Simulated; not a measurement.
# Stack of F-GaN-H chair under Sc2CO2 MXene, shifted by a third of the diagonal in a perpendicular field

Aim: how the stack of F-GaN-H chair under Sc2CO2 MXene, shifted by a third of the diagonal screens a field along its normal, and what the field does to its bands. A positive field points along +c.

Method: plane-wave DFT, PBE-D3(BJ), built-in PAW.

## Step 1: The structure

The cell holds 9 atoms: 1 H, 1 N, 1 Ga, 1 F, 2 O, 2 Sc and 1 C. Cell: a = 3.205 Å, b = 3.205 Å, c = 29.103 Å, α = 90.0°, β = 90.0°, γ = 120.0°. Regions: layer 1: F-GaN-H chair, 4 atoms (1 H, 1 N, 1 Ga and 1 F); layer 2: Sc2CO2 MXene, 5 atoms (2 O, 2 Sc and 1 C). Vacuum lies along c.

## Step 2: Relaxing the slab

The starting cell is a guess, so the in-plane lattice and the atoms are relaxed first, with the slab cut off from its images along the normal. The program lengthens the vector along the normal by itself, so c and the volume that it reports differ from the typed ones.

input.yaml

```yaml
crystal:
  lattice:
    - [3.20529, 0.0, 0.0]
    - [-1.602645, 2.7758625665, 0.0]
    - [0.0, 0.0, 29.1030089465]
  atoms:
    - { symbol: H, position: [0.6666666667, 0.3333333333, 0.3092463744] }
    - { symbol: "N", position: [0.6666666667, 0.3333333333, 0.3442942968] }
    - { symbol: Ga, position: [0.3333333333, 0.6666666667, 0.3663996858] }
    - { symbol: F, position: [0.3333333333, 0.6666666667, 0.4279053536] }
    - { symbol: O, position: [0.6666666667, 0.3333333333, 0.5241153367] }
    - { symbol: Sc, position: [0.0, 0.0, 0.5636958691] }
    - { symbol: C, position: [0.3333333333, 0.6666666667, 0.6074344812] }
    - { symbol: Sc, position: [0.6666666667, 0.3333333333, 0.6511730932] }
    - { symbol: O, position: [0.0, 0.0, 0.6907536256] }
  periodic: [true, true, false]
kpoints:
  mp_grid: { grid: [12, 12, 1] }
hamiltonian:
  xc: pbe
  dispersion: d3bj
scf:
  occupations: { method: fermi_dirac, width: 0.05 }
  convergence: { dr2_threshold: 1.0e-09 }
relax:
  f_tol: 0.004
  max_steps: 90
  cell: {}
output:
  write_potential: true
  write_density: true
  volumetric_format: npy
```

Command:

```bash
$ dft run input.yaml --threads 4 --pin off --max-ram 6144MiB --backend cpu --events-out ev --progress --plain --runs-dir out
```

Numbers of over 12 decimals in the logs are rounded to 6 here.

What it wrote:

```text
Warning: crystal.periodic: the lattice vector that does not repeat stood 0.000° off the slab's normal, 29.103 Å along it as the deck builds it. The run solves the slab on a vector along the normal, 46.006 Å long, with every atom where it was (on the deck's vector they left 18.00 Å outside them, and the widest stretch free of ions among them is 2.80 Å). A fractional position that the run reports is one of the run's ce [...]
Warning: relax.cell: scf.convergence.dr2_threshold = 1e-9 eV is looser than the 2.02094150549e-10 eV advised for a relaxation that steers and ends on the stress (1e-10 eV for each atom of the cell: 9, times the square of relax.cell.stress_2d_tol = 0.05 N/m over 21.1 Å (the atoms' height at the walk's start and 5 Å past either face), 2.369e-2 GPa, over a crystal's default 0.05). What an SCF threshold leaves in a stress goes as its square root, and in the free energy as the threshold itself, and one threshold admits the most on a small cell: [figures from the program's tests cut] Set scf.convergence.dr2_threshold to 2.02094150549e-10 eV or tighter. [rest of the remark cut]
crystal.periodic: the lattice vector that does not repeat stood 0.000° off the slab's normal, 29.103 Å along it as the deck builds it. The run solves the slab on a vector along the normal, 46.006 Å long, with every atom where it was (on the deck's vector they left 18.00 Å outside them, and the widest stretch free of ions among them is 2.80 Å). A fractional position that the run reports is one of the run's cell, which [...]
Engine: dft, aarch64-unknown-linux-gnu
Pseudopotentials: kind: paw
Pseudopotential: H, paw, valence charge 1, recommended cutoff 420 eV (normal), H.paw
Pseudopotential: N, paw, valence charge 5, recommended cutoff 420 eV (normal), N.paw
Pseudopotential: Ga, paw, valence charge 13, recommended cutoff 420 eV (normal), Ga.paw
Pseudopotential: F, paw, valence charge 7, recommended cutoff 420 eV (normal), F.paw
Pseudopotential: O, paw, valence charge 6, recommended cutoff 420 eV (normal), O.paw
Pseudopotential: Sc, paw, valence charge 11, recommended cutoff 420 eV (normal), Sc.paw
Pseudopotential: C, paw, valence charge 4, recommended cutoff 420 eV (normal), C.paw
Functional definition: PBE
  parameter kappa = 0.804
  parameter beta = 0.066725
  exchange = pbe_x(kappa = kappa, mu = beta*pi^2/3)
  correlation = pbe_c(beta = beta)
Crystal: 9 atoms, lattice volume = 409.336 Å³
Basis set: ecut = 420 eV, 8133 PW (Γ), exchange–correlation on 48×48×640 points (8 copies of the dense FFT grid, shifted against one another)
Bands: 41, of which v1, the nominal top of the filled ones, is band 32 counted from 1 (31 counted from 0)
Symmetry: 6 space group operations
Space group: P3m1 (ITA 156), of the structure as read, at distance tolerance 7.4e-5 Å
k-points: 19 of 144 (time reversal used)
Non-local potential: H, projectors of the file, l = 0: 2, l = 1: 1
Non-local potential: N, projectors of the file, l = 0: 2, l = 1: 2, l = 2: 1
Non-local potential: Ga, projectors of the file, l = 0: 2, l = 1: 2, l = 2: 3, l = 3: 1
Non-local potential: F, projectors of the file, l = 0: 2, l = 1: 2, l = 2: 1
Non-local potential: O, projectors of the file, l = 0: 2, l = 1: 2, l = 2: 1
Non-local potential: Sc, projectors of the file, l = 0: 3, l = 1: 2, l = 2: 3, l = 3: 1
Non-local potential: C, projectors of the file, l = 0: 2, l = 1: 2, l = 2: 1
PAW form: soft (Blöchl's): semilocal exchange-correlation on the pseudo side does not see the compensation charge
PAW one-centre angular grid: H, 110 points (default); XC on 64 Gauss nodes
PAW one-centre angular grid: N, 110 points (default); XC on 64 Gauss nodes
PAW one-centre angular grid: Ga, 590 points (default); XC on 64 Gauss nodes
PAW one-centre angular grid: F, 110 points (default); XC on 64 Gauss nodes
PAW one-centre angular grid: O, 110 points (default); XC on 64 Gauss nodes
PAW one-centre angular grid: Sc, 590 points (default); XC on 64 Gauss nodes
PAW one-centre angular grid: C, 110 points (default); XC on 64 Gauss nodes
Initial density: superposition of atomic densities (neutral atoms: chi_scale 0, normalization atom), corrected by the library's trained network
Initial wavefunctions: pseudopotential atomic-orbital guess
Functional: x = pbe(κ = 0.804, μ = 0.219515), c = pbe(β = 0.066725)
SCF iter   1: F=—  HF=-10653.134822 eV  |F-HF|=—  |Δ(HF+E_count)|=         —  Δρ=6.48e-3  dr2=1.06e0  ethr=1.77e-3  ⟨swp⟩=11.5  Hψ=5082  notcnv=0  defer=9
preconditioner: auto → LDOS  [metal: Δε(μ)=0.042 eV  Ē_g=15.507 eV  σ=0.050 eV  W_gap=0.20  n_scr=28 (ndim 8)  ℏωp=14.2 eV  f_vac=0.712  D(μ)=5.18/eV (n_scr^D=22)  β→1.0]
SCF iter   2: F=—  HF=-10654.205549 eV  |F-HF|=—  |Δ(HF+E_count)|=    1.07e0  Δρ=1.92e-2  dr2=1.15e2  ethr=1.66e-3  ⟨swp⟩=7.0  Hψ=1697  notcnv=0  defer=66  recentre
SCF iter   3: F=—  HF=-10653.123513 eV  |F-HF|=—  |Δ(HF+E_count)|=    1.08e0  Δρ=5.48e-3  dr2=8.37e-1  ethr=1.66e-3  ⟨swp⟩=4.7  Hψ=1547  notcnv=0  defer=9
SCF iter   4: F=—  HF=-10653.116653 eV  |F-HF|=—  |Δ(HF+E_count)|=   6.86e-3  Δρ=4.85e-3  dr2=6.44e-1  ethr=1.31e-3  ⟨swp⟩=1.7  Hψ=981  notcnv=0  defer=15
SCF iter   5: F=—  HF=-10653.096733 eV  |F-HF|=—  |Δ(HF+E_count)|=   1.99e-2  Δρ=3.15e-3  dr2=3.36e-1  ethr=1.01e-3  ⟨swp⟩=2.9  Hψ=1101  notcnv=0  defer=16
SCF iter   6: F=—  HF=-10653.074182 eV  |F-HF|=—  |Δ(HF+E_count)|=   2.26e-2  Δρ=9.96e-4  dr2=6.76e-2  ethr=5.25e-4  ⟨swp⟩=3.5  Hψ=1208  notcnv=0  defer=27
SCF iter   7: F=—  HF=-10653.069745 eV  |F-HF|=—  |Δ(HF+E_count)|=   4.44e-3  Δρ=7.84e-4  dr2=4.60e-2  ethr=1.06e-4  ⟨swp⟩=4.8  Hψ=1288  notcnv=0  defer=46
SCF iter   8: F=—  HF=-10653.066431 eV  |F-HF|=—  |Δ(HF+E_count)|=   3.31e-3  Δρ=6.57e-4  dr2=3.75e-2  ethr=7.18e-5  ⟨swp⟩=3.1  Hψ=889  notcnv=0  defer=46
SCF iter   9: F=—  HF=-10653.062107 eV  |F-HF|=—  |Δ(HF+E_count)|=   4.32e-3  Δρ=3.87e-4  dr2=2.16e-2  ethr=5.86e-5  ⟨swp⟩=3.6  Hψ=1020  notcnv=0  defer=47
SCF iter  10: F=—  HF=-10653.060155 eV  |F-HF|=—  |Δ(HF+E_count)|=   1.95e-3  Δρ=2.74e-4  dr2=2.46e-3  ethr=3.37e-5  ⟨swp⟩=4.3  Hψ=1095  notcnv=0  defer=38
SCF iter  11: F=—  HF=-10653.060369 eV  |F-HF|=—  |Δ(HF+E_count)|=   2.14e-4  Δρ=3.21e-4  dr2=7.52e-3  ethr=3.85e-6  ⟨swp⟩=4.0  Hψ=1202  notcnv=0  defer=38  recentre
SCF iter  12: F=—  HF=-10653.063835 eV  |F-HF|=—  |Δ(HF+E_count)|=   3.47e-3  Δρ=8.87e-4  dr2=2.12e-1  ethr=3.85e-6  ⟨swp⟩=3.9  Hψ=1244  notcnv=0  defer=37
SCF iter  13: F=—  HF=-10653.059883 eV  |F-HF|=—  |Δ(HF+E_count)|=   3.95e-3  Δρ=1.83e-4  dr2=6.33e-4  ethr=3.85e-6  ⟨swp⟩=3.8  Hψ=1318  notcnv=0  defer=36
[...]
relax step   8: F+E_penalty+E_count = -10655.09321582 eV  Δ(F+E_penalty+E_count) = -5.781e-3 eV  max|allowed force component| = 2.512e-3 eV/Å  Δτ_max = 0.0000 Å  P = +0.102 N/m  Ω = 415.326 Å³  fix = [c, alpha, beta]  reactions: c +0.000 N/m  stress off target by 1.02e-1 N/m on what of the cell is left free  SCF on the basis re-selected at this cell (its energy is not comparable with the rows above)  (12 SCF iters)
[...]
relax step   9: F+E_penalty+E_count = -10655.09303619 eV  Δ(F+E_penalty+E_count) = +1.796e-4 eV  max|allowed force component| = 1.547e-3 eV/Å  Δτ_max = 0.0018 Å  P = +0.010 N/m  Ω = 415.552 Å³  energy of the carried Pulay correction = -1.962e-4 eV  fix = [c, alpha, beta]  reactions: c +0.000 N/m  (9 SCF iters, accepted)
iter 1 solved again at ethr=9.72e-7 eV; its pass at ethr=3.10e-3 eV (dr2=6.22e-4 eV) is discarded
SCF iter   1: F=—  HF=-10655.092569 eV  |F-HF|=—  |Δ(HF+E_count)|=         —  Δρ=4.91e-5  dr2=4.69e-4  ethr=9.72e-7  ⟨swp⟩=4.9  Hψ=7630  notcnv=0  defer=1
preconditioner: auto → LDOS  [metal: Δε(μ)=0.054 eV  Ē_g=12.386 eV  σ=0.050 eV  W_gap=0.26  n_scr=28 (ndim 8)  ℏωp=12.6 eV  f_vac=0.716  D(μ)=3.73/eV (n_scr^D=18)  β→1.0]
SCF iter   2: F=—  HF=-10655.093243 eV  |F-HF|=—  |Δ(HF+E_count)|=   6.74e-4  Δρ=3.92e-5  dr2=3.69e-4  ethr=7.32e-7  ⟨swp⟩=3.4  Hψ=992  notcnv=0  defer=3
SCF iter   3: F=—  HF=-10655.093198 eV  |F-HF|=—  |Δ(HF+E_count)|=   4.55e-5  Δρ=1.85e-5  dr2=8.20e-5  ethr=5.76e-7  ⟨swp⟩=1.6  Hψ=829  notcnv=0  defer=3
SCF iter   4: F=—  HF=-10655.093279 eV  |F-HF|=—  |Δ(HF+E_count)|=   8.14e-5  Δρ=6.04e-6  dr2=1.00e-5  ethr=1.28e-7  ⟨swp⟩=1.5  Hψ=801  notcnv=0  defer=3
SCF iter   5: F=—  HF=-10655.093277 eV  |F-HF|=—  |Δ(HF+E_count)|=   1.72e-6  Δρ=6.23e-6  dr2=1.04e-5  ethr=1.57e-8  ⟨swp⟩=1.9  Hψ=962  notcnv=0  defer=3
SCF iter   6: F=—  HF=-10655.093293 eV  |F-HF|=—  |Δ(HF+E_count)|=   1.53e-5  Δρ=4.54e-6  dr2=4.74e-6  ethr=1.57e-8  ⟨swp⟩=1.3  Hψ=777  notcnv=0  defer=3
SCF iter   7: F=—  HF=-10655.093214 eV  |F-HF|=—  |Δ(HF+E_count)|=   7.83e-5  Δρ=3.18e-6  dr2=2.74e-6  ethr=7.40e-9  ⟨swp⟩=1.4  Hψ=802  notcnv=0  defer=3
SCF iter   8: F=—  HF=-10655.093215 eV  |F-HF|=—  |Δ(HF+E_count)|=   1.02e-6  Δρ=1.42e-6  dr2=5.62e-7  ethr=4.29e-9  ⟨swp⟩=1.6  Hψ=803  notcnv=0  defer=3
SCF iter   9: F=—  HF=-10655.093215 eV  |F-HF|=—  |Δ(HF+E_count)|=   4.81e-8  Δρ=9.00e-7  dr2=2.38e-7  ethr=8.78e-10  ⟨swp⟩=1.5  Hψ=822  notcnv=0  defer=3
iter 10 met the thresholds in force, and the SCF goes on: an eigenvalue changes by 1.05 meV, over its tolerance of 1.03 meV (output.eigenvalues, Limitations)
SCF iter  10: F=-10655.093215 eV  HF=-10655.093215 eV  |F-HF|=3.35e-8  |Δ(HF+E_count)|=   5.28e-8  Δρ=8.40e-8  dr2=2.69e-11  ethr=1.56e-12  ⟨swp⟩=18.2  Hψ=7235  notcnv=0
SCF iter  11: F=-10655.093215 eV  HF=-10655.093215 eV  |F-HF|=7.53e-10  |Δ(HF+E_count)|=   3.30e-8  Δρ=3.93e-8  dr2=6.94e-12  ethr=1.00e-12  ⟨swp⟩=8.9  Hψ=4491  notcnv=0
SCF 10 converged in 11 iterations: F = -10655.093215 eV  dr2 = 6.94e-12
relax step  10: F+E_penalty+E_count = -10655.09321540 eV  Δ(F+E_penalty+E_count) = -1.792e-4 eV  max|allowed force component| = 1.587e-3 eV/Å  Δτ_max = 0.0000 Å  P = +0.012 N/m  Ω = 415.552 Å³  fix = [c, alpha, beta]  reactions: c +0.000 N/m  stress off target by 1.19e-2 N/m on what of the cell is left free  SCF on the basis re-selected at this cell (its energy is not comparable with the rows above)  (11 SCF iters)
basis re-selected at this cell: Δ(F+E_penalty+E_count) = -1.792e-4 eV, ΔP = +0.002 N/m vs the last step (what re-selecting the basis moved, of the pressure what is left beyond the Pulay correction that the steps carried, after the strain that the cell walked since its last selection, with what the two solves' SCF thresholds leave and, on support functions, any second-order correction that the steps lacked; it is no m [...]
WARN: The output density's exchange-correlation potential varies sharply where the density is thin. Do not read a vacuum level from v_tot or v_xc, or from such a field of the output density. On a cell that repeats whose density bears no net charge and no dipole along the vacuum's axis use v_es (v_loc + v_h of the components); under efield.dipole_correction with no amplitude use v_es + v_field, which holds any externa [...]
SCF converged after 11 iterations
an eigenvalue changed by more than its tolerance at an iteration that met the thresholds in force, so the SCF went on 1 time: the last check found none over its tolerance
Free energy (F): -10655.093215 eV
Harris-Foulkes:  -10655.093215 eV  (|F-HF|=7.53e-10)
Internal energy: -10655.063955 eV  (E = F + TS)
E sigma→0 (E₀):  -10655.078585 eV
Entropy (-TS):   -0.029260 eV (-3.251 meV/atom)
Fermi energy:    -4.095702 eV
--- Per-component energies (eV) ---
  E_band       = -1194.772802
  E_kinetic    = 1425.676460
  E_local      = -311679.492605  (includes V_loc(G=0)·N_el)
  E_nonlocal   = 833.412560
  E_hartree    = 154895.784697
  E_xc         = -621.690630
  E_vxc        = -753.756351  (∫ρ·V_xc dr)
  E_paw        = -4646.155189  (= ΣΔE_a)
  E_vpaw       = -812.187718  (= ΣTr[D̂ρ^β])
  E_aug_tail   = 0.005721  (compensation charges beyond the density's cutoff)
  E_ewald      = 149138.715861
  E_disp       = -1.320831  (pairwise vdW)
  E_smearing   = -0.029260  (= −TS)
  E_closure    = 0.000000  (closes the sum)
  Σ components = -10655.093215   (vs F -10655.093215, Δ=0.00e0)
--- Forces (eV/Å), atoms counted from 1 ---
  atom   1  H     -0.00000000    -0.00000000    -0.00092313
  atom   2  N      0.00000000     0.00000000    -0.00133298
  atom   3  Ga     0.00000000    -0.00000000     0.00158754
  atom   4  F     -0.00000000     0.00000000     0.00073561
  atom   5  O      0.00000000    -0.00000000     0.00048080
  atom   6  Sc     0.00000000     0.00000000     0.00000748
  atom   7  C      0.00000000     0.00000000    -0.00033531
  atom   8  Sc     0.00000000    -0.00000000    -0.00057489
  atom   9  O      0.00000000     0.00000000     0.00035651
  max |Σ_I F_I| component: 1.63e-6 eV/Å
--- 2D stress c σ (N/m, compression-positive) ---
        0.011941       0.000000      -0.000000
        0.000000       0.011941       0.000000
       -0.000000       0.000000       0.000000
  P = ½ c Tr σ = 0.0119 N/m
--- Band table (eV; the first three rows and the last of 19) ---
  k-point 0: bands = [... 28 lower, -7.1187, -6.7373, -4.4277, -4.2693, -2.8420, -2.4207, -2.4207, -2.0759, ... 5 higher]
  k-point 1: bands = [... 28 lower, -7.1394, -6.6711, -4.2295, -4.0728, -2.8619, -2.6340, -2.5811, -1.9178, ... 5 higher]
  k-point 2: bands = [... 28 lower, -7.0279, -6.5282, -4.0411, -3.8034, -3.5351, -2.9259, -2.1072, -1.4675, ... 5 higher]
  k-point 18: bands = [... 28 lower, -6.4765, -6.4670, -5.2197, -5.0381, -4.9223, -0.5214, 0.2464, 0.3318, ... 5 higher]
  the weakly bound empty levels are not read free of the cell's end (no_gap_told)
--- Relaxed structure (8 steps of the walk, 8 accepted, 2 SCFs on fresh bases) ---
  F+E_penalty+E_count = -10655.09321540 eV   max|allowed force component| = 1.587e-3 eV/Å   (the final SCF, on the basis selected at the relaxed cell)
  cell:  # Å, volume = 415.5516 Å³
    - [3.229534, 1.794410390989885e-18, 0]
    - [-1.614767, 2.796858, 0]
    - [0, 0, 46.006018]
  atoms:
    - { symbol: H, position: [0.666667, 0.333333, 0.200070] }
    - { symbol: N, position: [0.666667, 0.333333, 0.222381] }
    - { symbol: Ga, position: [0.333333, 0.666667, 0.236539] }
    - { symbol: F, position: [0.333333, 0.666667, 0.274481] }
    - { symbol: O, position: [0.666667, 0.333333, 0.328675] }
    - { symbol: Sc, position: [-2.0559685641715346e-17, -2.87835598980778e-17, 0.343984] }
    - { symbol: C, position: [0.333333, 0.666667, 0.380786] }
    - { symbol: Sc, position: [0.666667, 0.333333, 0.416992] }
    - { symbol: O, position: [-2.0559685641715355e-17, -2.8783559898077805e-17, 0.433274] }
```

Wall time 4.4 min (4 threads of Arm Neoverse N1, shared host); peak memory 0.96 GiB.

The steps of the relaxation:

```
step  energy less that of the first step (eV)  largest force component (eV/Å)  volume (Å³)
   1                                   0.0000                          5.1567       409.34
   2                                  -1.6855                          2.0082       416.56
   3                                  -1.9784                          0.3349       411.59
   4                                  -2.0255                          0.1660       413.51
   5                                  -2.0276                          0.0806       415.13
   6                                  -2.0277                          0.0304       415.30
   7                                  -2.0277                          0.0034       415.33
  8*                                  -2.0335                          0.0025       415.33
   9                                  -2.0333                          0.0015       415.55
 10*                                  -2.0335                          0.0016       415.55
```

Relaxation steps marked * repeat the geometry before them on a plane-wave basis chosen anew for their cell, so energy and pressure can jump there.

Forces are held to the 6 operations that the run works with; a distortion that breaks them can't arise in this run.

```
cell as run  before  after  change
      a (Å)   3.205  3.230  +0.8 %
      b (Å)   3.205  3.230  +0.8 %
```

The atoms that moved most (Å, along periodic axes as changes of fractional coordinates times the final cell, across vacuum about the mean position):

```
atom     dx     dy      dz  length
 Sc6  0.000  0.000  -0.580   0.580
 Sc8  0.000  0.000   0.233   0.233
 Ga3  0.000  0.000   0.219   0.219
  N2  0.000  0.000   0.211   0.211
  H1  0.000  0.000   0.204   0.204
  F4  0.000  0.000   0.174   0.174
  O9  0.000  0.000  -0.170   0.170
  C7  0.000  0.000  -0.160   0.160
```

This step gave:

```yaml
energy_at_zero_smearing: -10655.0786 eV
```

The lattice constant a goes from 3.205 to 3.230 Å.

(Part 1 of 4 ends here.)

[Logs are printed without paths, hosts, clocks, repeated set-up lines and the standing remarks that a program may print on its own settings, such as how far it seeks lower states.]

[Hosts, paths, dates, database ids (printed as entryN), source tags and the programs' standing remarks are cut or masked in the printed files.]

[Maps of the electrostatic potential energy from the program leave out the sawtooth potential of an applied field or a dipole correction, so their vacuum need not be flat; planar profiles and work functions include it.]
